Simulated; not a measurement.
## YZr in the Bh ordering: electron–phonon coupling and resistivity

Wanted: the electron–phonon coupling λ, α²F(ω) and the phonon-limited resistivity of YZr in the Bh ordering, on meshes from cheap to dear.

Calculated with an electronic-structure code; DFT PBEsol, scalar-relativistic, plane waves, PAW.

This is a report of a sequence of runs, with most program output left out.

The structure was built from a prototype and need not be the compound's stable phase.

### 1. Starting point

Symmetry: P-6m2, No. 187, hexagonal system. The conventional cell has a = 3.415 Å, b = 3.415 Å, c = 5.577 Å, α = 90.00°, β = 90.00°, γ = 120.00°. Y has 6 Y at 3.42 Å and 6 Zr at 3.42 Å nearest. Nearest to Zr lie 6 Zr at 3.42 Å and 6 Y at 3.42 Å. Farther neighbours are not listed.

### 2. Relaxing cell and atoms

The structure is brought to rest under this functional.

Contents of input.yaml:

```yaml
crystal:
  lattice:
    - [3.41501, 0.0, 0.0]
    - [-1.70751, 2.95749, 0.0]
    - [0.0, 0.0, 5.57671]
  atoms:
    - { symbol: "Y", position: [0.33333333, 0.66666667, 0.25] }
    - { symbol: Zr, position: [0.66666667, 0.33333333, 0.75] }
kpoints:
  mp_grid: { grid: [12, 12, 6] }
hamiltonian:
  xc: pbesol
scf:
  occupations: { method: gaussian, width: 0.1 }
output:
  forces: true
  stress: true
  eigenvalues: true
relax:
  adjacent_minimum: "off"
  f_tol: 0.005
  max_steps: 80
  cell: { stress_tol: 0.05 }
```

On the command line:

```
dft run input.yaml --threads 4 --pin off --max-ram 8192MiB --backend cpu --events-out ev --progress --plain --runs-dir out
```

The job ended after 9.6 s (4 threads of Arm Neoverse V1, shared host; peak memory 0.45 GiB; 36 s of CPU time).

The steps of the relaxation:

```csv
step,energy less that of the first step (eV),largest force component (eV/Å),pressure (GPa),volume (Å³)
1,0.0000,0.0000,-4.58,56.32
2,-0.0677,0.0000,1.43,50.94
3,-0.0725,0.0000,-0.09,52.12
4,-0.0726,0.0000,0.00,52.06
5,-0.0726,0.0000,0.01,52.07
6*,-0.0724,0.0000,0.01,52.07
```

Relaxation steps marked * repeat the geometry before them on a plane-wave basis chosen anew for their cell, so energy and pressure can jump there.

The run keeps the 12 symmetry operations that it works with, so distortions that break them were not tested.

```
conventional cell, symmetrised  before  after  change
                         a (Å)   3.415  3.357  -1.7 %
                         b (Å)   3.415  3.357  -1.7 %
                         c (Å)   5.577  5.334  -4.4 %
              volume (Å³/atom)   28.16  26.03  -7.6 %
```

The relaxed structure:

```xyz
2
Lattice="3.3574 0.0000 0.0000 -1.6787 2.9076 0.0000 0.0000 0.0000 5.3337" Properties=species:S:1:pos:R:3 pbc="T T T"
Y     0.0000    1.9384    1.3334
Zr    1.6787    0.9692    4.0003
```

Numbers from this step:

- pressure: 0.005498 GPa
- volume per atom: 26.03 Å³
- metallic on mesh: yes
- gap on the k-mesh: 0 eV

The largest force is now zero by symmetry and the largest stress component 0.0070 GPa.

### 3. Tight relaxation

No force is left; the cell is relaxed once more with another smearing and tight thresholds.

Contents of input.yaml:

```yaml
crystal:
  lattice:
    - [3.3573815524, 2.838e-06, 0.0]
    - [-1.678693234, 2.9075762956, 0.0]
    - [0.0, 0.0, 5.33373034]
  atoms:
    - { symbol: "Y", position: [0.3333333333, 0.6666666667, 0.25] }
    - { symbol: Zr, position: [0.6666666667, 0.3333333333, 0.75] }
kpoints:
  mp_grid: { grid: [12, 12, 6] }
hamiltonian:
  xc: pbesol
scf:
  occupations: { method: methfessel_paxton, width: 0.2 }
output:
  forces: true
  stress: true
  eigenvalues: true
  write_density: true
  write_potential: true
  elf: true
  volumetric_format: npy
relax:
  adjacent_minimum: "off"
  f_tol: 0.001
  max_steps: 60
  cell: { stress_tol: 0.01 }
```

Run time: 8.3 s. Hardware: 4 threads; peak memory 0.43 GiB; 30 s of CPU time.

Little changed from the start: no atom moved by 0.005 Å and no cell edge by 0.1 %.

This step gave:

- pressure: 8.57e-6 GPa

Electrostatic potential energy in the ac plane at fractional y = 0.333, with atoms of Zr within 0.2 Å of it. With pseudopotentials it is smooth inside the atoms' cores, unlike the true potential.

Ten even steps from '_' (-59 eV) to '@' (14 eV):
```
@@@@@@@@@@@@@@@@@@@@%%%%%%%%@@@@@@
@@@@@@@@@@@@@@@@%%%%########%%%%@@
@@@@@@@@@@@@@@%%##**++====++**%%%%
@@@@@@@@@@@@%%##**==::....::==**%%
%%@@@@@@@@@@%%##==..________::++##
%%@@@@@@@@@@%%**--__________..==##
%%@@@@@@@@@@%%**--__________..==##
%%@@@@@@@@@@%%**--..________::==##
@@@@@@@@@@@@%%##++::..____..--**%%
@@@@@@@@@@@@@@%%##++------==++##%%
@@@@@@@@@@@@@@%%%%##********##%%@@
@@@@@@@@@@@@@@@@@@%%%%%%%%%%%%@@@@
@@@@@@@@@@@@@@@@@@@@@@@@@@@@@@@@@@
@@@@@@@@@@@@@@@@@@@@@@@@@@@@@@@@@@
@@@@@@@@@@@@@@@@@@@@@@@@@@@@@@@@@@
@@@@@@@@@@@@@@@@@@@@@@@@@@@@@@@@@@
@@@@%%%%%%@@@@@@@@@@@@@@@@@@@@@@@@
%%%%%%%%%%%%@@@@@@@@@@@@@@@@@@@@@@
%%%%######%%%%@@@@@@@@@@@@@@@@@@@@
%%########%%%%@@@@@@@@@@@@@@@@@@@@
%%%%######%%%%@@@@@@@@@@@@@@@@@@@@
%%%%####%%%%%%@@@@@@@@@@@@@@@@@@@@
@@%%%%%%%%%%@@@@@@@@@@@@@@@@@@@@@@
@@@@@@@@@@@@@@@@@@@@@@@@@@@@@@@@@@
@@@@@@@@@@@@@@@@@@@@@@@@@@@@@@@@@@
@@@@@@@@@@@@@@@@@@@@@@@@@@@@@@@@@@
@@@@@@@@@@@@@@@@@@@@@@@@@@@@@@@@@@
```
Columns run along a (3.4 Å; values clipped at the 3rd and 97th percentile), rows up along c (5.3 Å). Atoms in or near the plane, at fractional coordinates: Zr at (0.67, 0.75).

Valence density in the ac plane at fractional y = 0.333, with atoms of Zr within 0.2 Å of it. It is the smooth field of the valence electrons, not physical close to the nuclei.

Ten even steps from '_' (0.1 e/Å³) to '@' (4.1 e/Å³):
```
__________________________________
____________________........______
________________..::--====--..____
________________::==##%%%%**==..__
______________..==##@@@@@@@@**--..
______________::++@@@@%%%%@@%%==..
______________::**@@@@####@@%%==..
______________::++%%@@@@@@@@##--..
______________..--**%%@@@@%%++::__
________________..--++****==::..__
__________________..::::::::..____
__________________________________
__________________________________
__________________________________
__________________________________
__________________________________
__________________________________
__________________________________
____....__________________________
____......________________________
____......________________________
__________________________________
__________________________________
__________________________________
__________________________________
__________________________________
__________________________________
```
Columns run along a (3.4 Å), rows up along c (5.3 Å). Atoms in or near the plane, at fractional coordinates: Zr at (0.67, 0.75).

ELF in the ac plane at fractional y = 0.333, with atoms of Zr within 0.2 Å of it. It is the smooth field of the valence electrons, not physical close to the nuclei.

Ten even steps from '_' (0.07) to '@' (0.81):
```
::--======--::......::::::::......
..--==++==::..__..--++****==::..__
..::====--..__..--##%%@@@@%%**::__
__..--==::....--##@@@@@@@@@@%%++::
....::--::....++@@@@%%**##@@@@%%==
....::--....::##@@@@++..::##@@@@++
....::::....::##@@@@==____**@@@@++
....::--::..::**@@@@##--==%%@@%%++
....----::....==%%@@@@@@@@@@@@##--
__::--==--..__::++%%@@@@@@@@##==..
..::==++==::..__::++##%%%%**==..__
::--==++==--......::--====::......
::--====----::::....::::::::....::
::::::::::::::::------====------::
............::::==++********++--::
____________..::--++######**++--..
__..........__..::++##%%##**==::..
..::------::....::==**####++--..__
..--++++==--......--++##**++::..__
::==****++==::....--++****==::....
::==++**++--::....--++****==::..__
..--======::......--**####++::..__
__..::::::......::==**####**--..__
____......__....--++##%%##**==::..
..________....::==++**####**++--::
::........::::----==++++++====--::
::----------::::::::::----::::::::
```
Columns run along a (3.4 Å), rows up along c (5.3 Å). Atoms in or near the plane, at fractional coordinates: Zr at (0.67, 0.75).

The largest force is now zero by symmetry and the largest stress component 1.8e-5 GPa, small enough for phonons.

### 4. Phonons: q 2×2×1, k 6×6×3

Couplings are defined for a stable lattice alone, so phonons come first.

Contents of input.yaml:

```yaml
crystal:
  lattice:
    - [3.3583682355, 2.8388e-06, 0.0]
    - [-1.6791865762, 2.9084307877, 0.0]
    - [0.0, 0.0, 5.3301963696]
  atoms:
    - { symbol: "Y", position: [0.3333333333, 0.6666666667, 0.25] }
    - { symbol: Zr, position: [0.6666666667, 0.3333333333, 0.75] }
kpoints:
  mp_grid: { grid: [6, 6, 3] }
hamiltonian:
  xc: pbesol
scf:
  occupations: { method: methfessel_paxton, width: 0.2 }
output:
  eigenvalues: true
phonons:
  method: dfpt
  qmesh: [2, 2, 1]
  temperatures: { t_max: 1000, t_step: 50 }
  qpath:
    path:
      - [[0.0, 0.0, 0.0], [0.5, 0.0, 0.0], [0.33333333, 0.33333333, 0.0], [0.0, 0.0, 0.0], [0.0, 0.0, 0.5], [0.5, 0.0, 0.5], [0.33333333, 0.33333333, 0.5], [0.0, 0.0, 0.5]]
      - [[0.5, 0.0, 0.5], [0.5, 0.0, 0.0]]
      - [[0.33333333, 0.33333333, 0.5], [0.33333333, 0.33333333, 0.0]]
    npoints: 10
```

Wall time 7.8 s (4 threads); peak memory 0.49 GiB.

This step gave:

| Quantity | Value |
| --- | --- |
| zero point energy | 0.03941 eV/cell |
| share of imaginary modes in the plain interpolation between solved wavevectors | 0 |
| highest frequency, solved or plainly interpolated | 174.3 cm⁻¹ |
| Debye temperature (second moment) | 206 K |

Solved on the 2×2×1 mesh alone; all other wavevectors are interpolated, and an axis with one point has no dispersion of its own. Phonon branches along the path, in cm⁻¹:

| point | branch 1 | branch 2 | branch 3 | branch 4 | branch 5 | branch 6 |
| --- | --- | --- | --- | --- | --- | --- |
| Γ | 0 | 0 | 0 | 55 | 55 | 126 |
| halfway | 48 | 53 | 73 | 109 | 128 | 133 |
| M | 72 | 78 | 101 | 138 | 142 | 174 |
| halfway | 84 | 93 | 107 | 133 | 146 | 171 |
| K | 99 | 103 | 114 | 125 | 156 | 163 |
| halfway | 57 | 66 | 84 | 115 | 134 | 139 |
| Γ | 0 | 0 | 0 | 55 | 55 | 126 |
| halfway | 21 | 21 | 48 | 51 | 51 | 116 |
| A | 39 | 39 | 39 | 39 | 88 | 89 |
| halfway | 76 | 85 | 86 | 94 | 106 | 126 |
| L | 98 | 101 | 114 | 116 | 121 | 174 |
| halfway | 98 | 106 | 116 | 123 | 130 | 170 |
| H | 99 | 114 | 114 | 125 | 156 | 156 |
| halfway | 84 | 93 | 95 | 99 | 110 | 136 |
| A | 39 | 39 | 39 | 39 | 88 | 89 |
| jump to L | 98 | 101 | 114 | 116 | 121 | 174 |
| halfway | 83 | 90 | 101 | 132 | 135 | 174 |
| M | 72 | 78 | 101 | 138 | 142 | 174 |
| jump to H | 99 | 114 | 114 | 125 | 156 | 156 |
| halfway | 99 | 108 | 114 | 125 | 156 | 160 |
| K | 99 | 103 | 114 | 125 | 156 | 163 |

Among the solved wavevectors the lowest mode, translations apart, is 54.9 cm⁻¹, so these are real on this k mesh.

### 5. Electron–phonon run: q 2×2×1, k 6×6×3, scattering 8×8×8

A first run on coarse meshes.

Edit input.yaml of step 4 so:

```diff
@@ -26 +26,5 @@
     npoints: 10
+  electrical_resistivity:
+    mesh: [8, 8, 8]
+    temperatures: [20.0, 50.0, 77.0, 100.0, 150.0, 200.0, 300.0, 400.0, 600.0, 800.0]
+  electron_occupations: "off"
```

Run time: 27 s. Hardware: 4 threads; peak memory 0.62 GiB.

This step gave:

* resistivity at 300 K: 84.02 μΩ cm, mean of the axes
* coupling constant λ: 1.143
* density of states at the Fermi level: 1.802 states/eV a spin and cell
* log mean phonon energy ħω_log: 11.55 meV
* transport coupling constant λ_tr: 1.204, 1.204, 0.997 (xx, yy, zz)
* Drude plasma energy: 4.274, 4.274, 3.363 eV (xx, yy, zz)
* resistivity times mean free path: 8.923, 8.923, 14.3 × 10⁻¹⁶ Ω m² (xx, yy, zz)
* second-moment phonon energy ħω₂: 12.93 meV, from the broadened α²F curve
* coupling λ by branch: 0.184, 0.221, 0.296, 0.152, 0.155, 0.136 (branches by rank of frequency)

The Eliashberg function α²F has structure finer than the step of the table below, so its rows give means over 1 meV, whole bins alone (the curve runs from 0.084 to 21.5 meV). Peaks (meV: height): α²F 12.6: 1.26, 15.4: 0.812, 20.5: 0.663; α²F tr 12.6: 1.27, 15.8: 0.791, 20.5: 0.578.

Table of Eliashberg function α²F by phonon energy; means over each step:

```csv
phonon energy (meV),α²F,α²F tr
1,2.2e-4,1.2e-4
2,0.00255,0.00148
3,0.0107,0.00729
4,0.0287,0.0216
5,0.0570,0.0456
6,0.0946,0.0791
7,0.141,0.120
8,0.215,0.186
9,0.347,0.332
10,0.508,0.531
11,0.657,0.745
12,0.989,1.10
13,0.830,0.890
14,0.447,0.444
15,0.518,0.525
16,0.710,0.691
17,0.419,0.370
18,0.241,0.177
19,0.160,0.131
20,0.320,0.293
21,0.351,0.329
```

Resistivity, by row:

| T (K) | ρ_xx (μΩ cm) | ρ_yy | ρ_zz | ρ by Ziman's lowest order, mean | ρ by relaxation times, mean | within 2 % of the coarser mesh |
| --- | --- | --- | --- | --- | --- | --- |
| 20 | 0.2713 | 0.2713 | 0.4768 | 0.5379 | 0.3943 | no |
| 50 | 5.989 | 5.989 | 8.419 | 7.892 | 7.156 | no |
| 77 | 14.16 | 14.16 | 19.4 | 16.95 | 16.49 | no |
| 100 | 21.08 | 21.08 | 28.73 | 24.6 | 24.38 | no |
| 150 | 35.27 | 35.27 | 48.05 | 40.58 | 40.65 | no |
| 200 | 48.71 | 48.71 | 66.71 | 56.03 | 56.2 | no |
| 300 | 74.39 | 74.39 | 103.3 | 86.11 | 86.18 | no |
| 400 | 98.97 | 98.96 | 138.9 | 115.4 | 115 | no |
| 600 | 145.3 | 145.3 | 206.6 | 171.9 | 169.4 | no |
| 800 | 188.6 | 188.6 | 269.7 | 226 | 219.8 | no |

By its own test the run is not converged in the mesh. λ = 1.14 and 84.0 μΩ cm at 300 K. The run's own test puts 133 % between its two finest meshes on the component of the resistivity at 300 K that moves most, so it is not converged. By the run's own test λ moves by 12 % between its two finest scattering meshes.

(Continued in part 2 of 3.)

[Logs are printed without paths, hosts, clocks, repeated set-up lines and the standing remarks that a program may print on its own settings, such as how far it seeks lower states.]

[Hosts, paths, dates, database ids (printed as entryN), source tags and the programs' standing remarks are cut or masked in the printed files.]
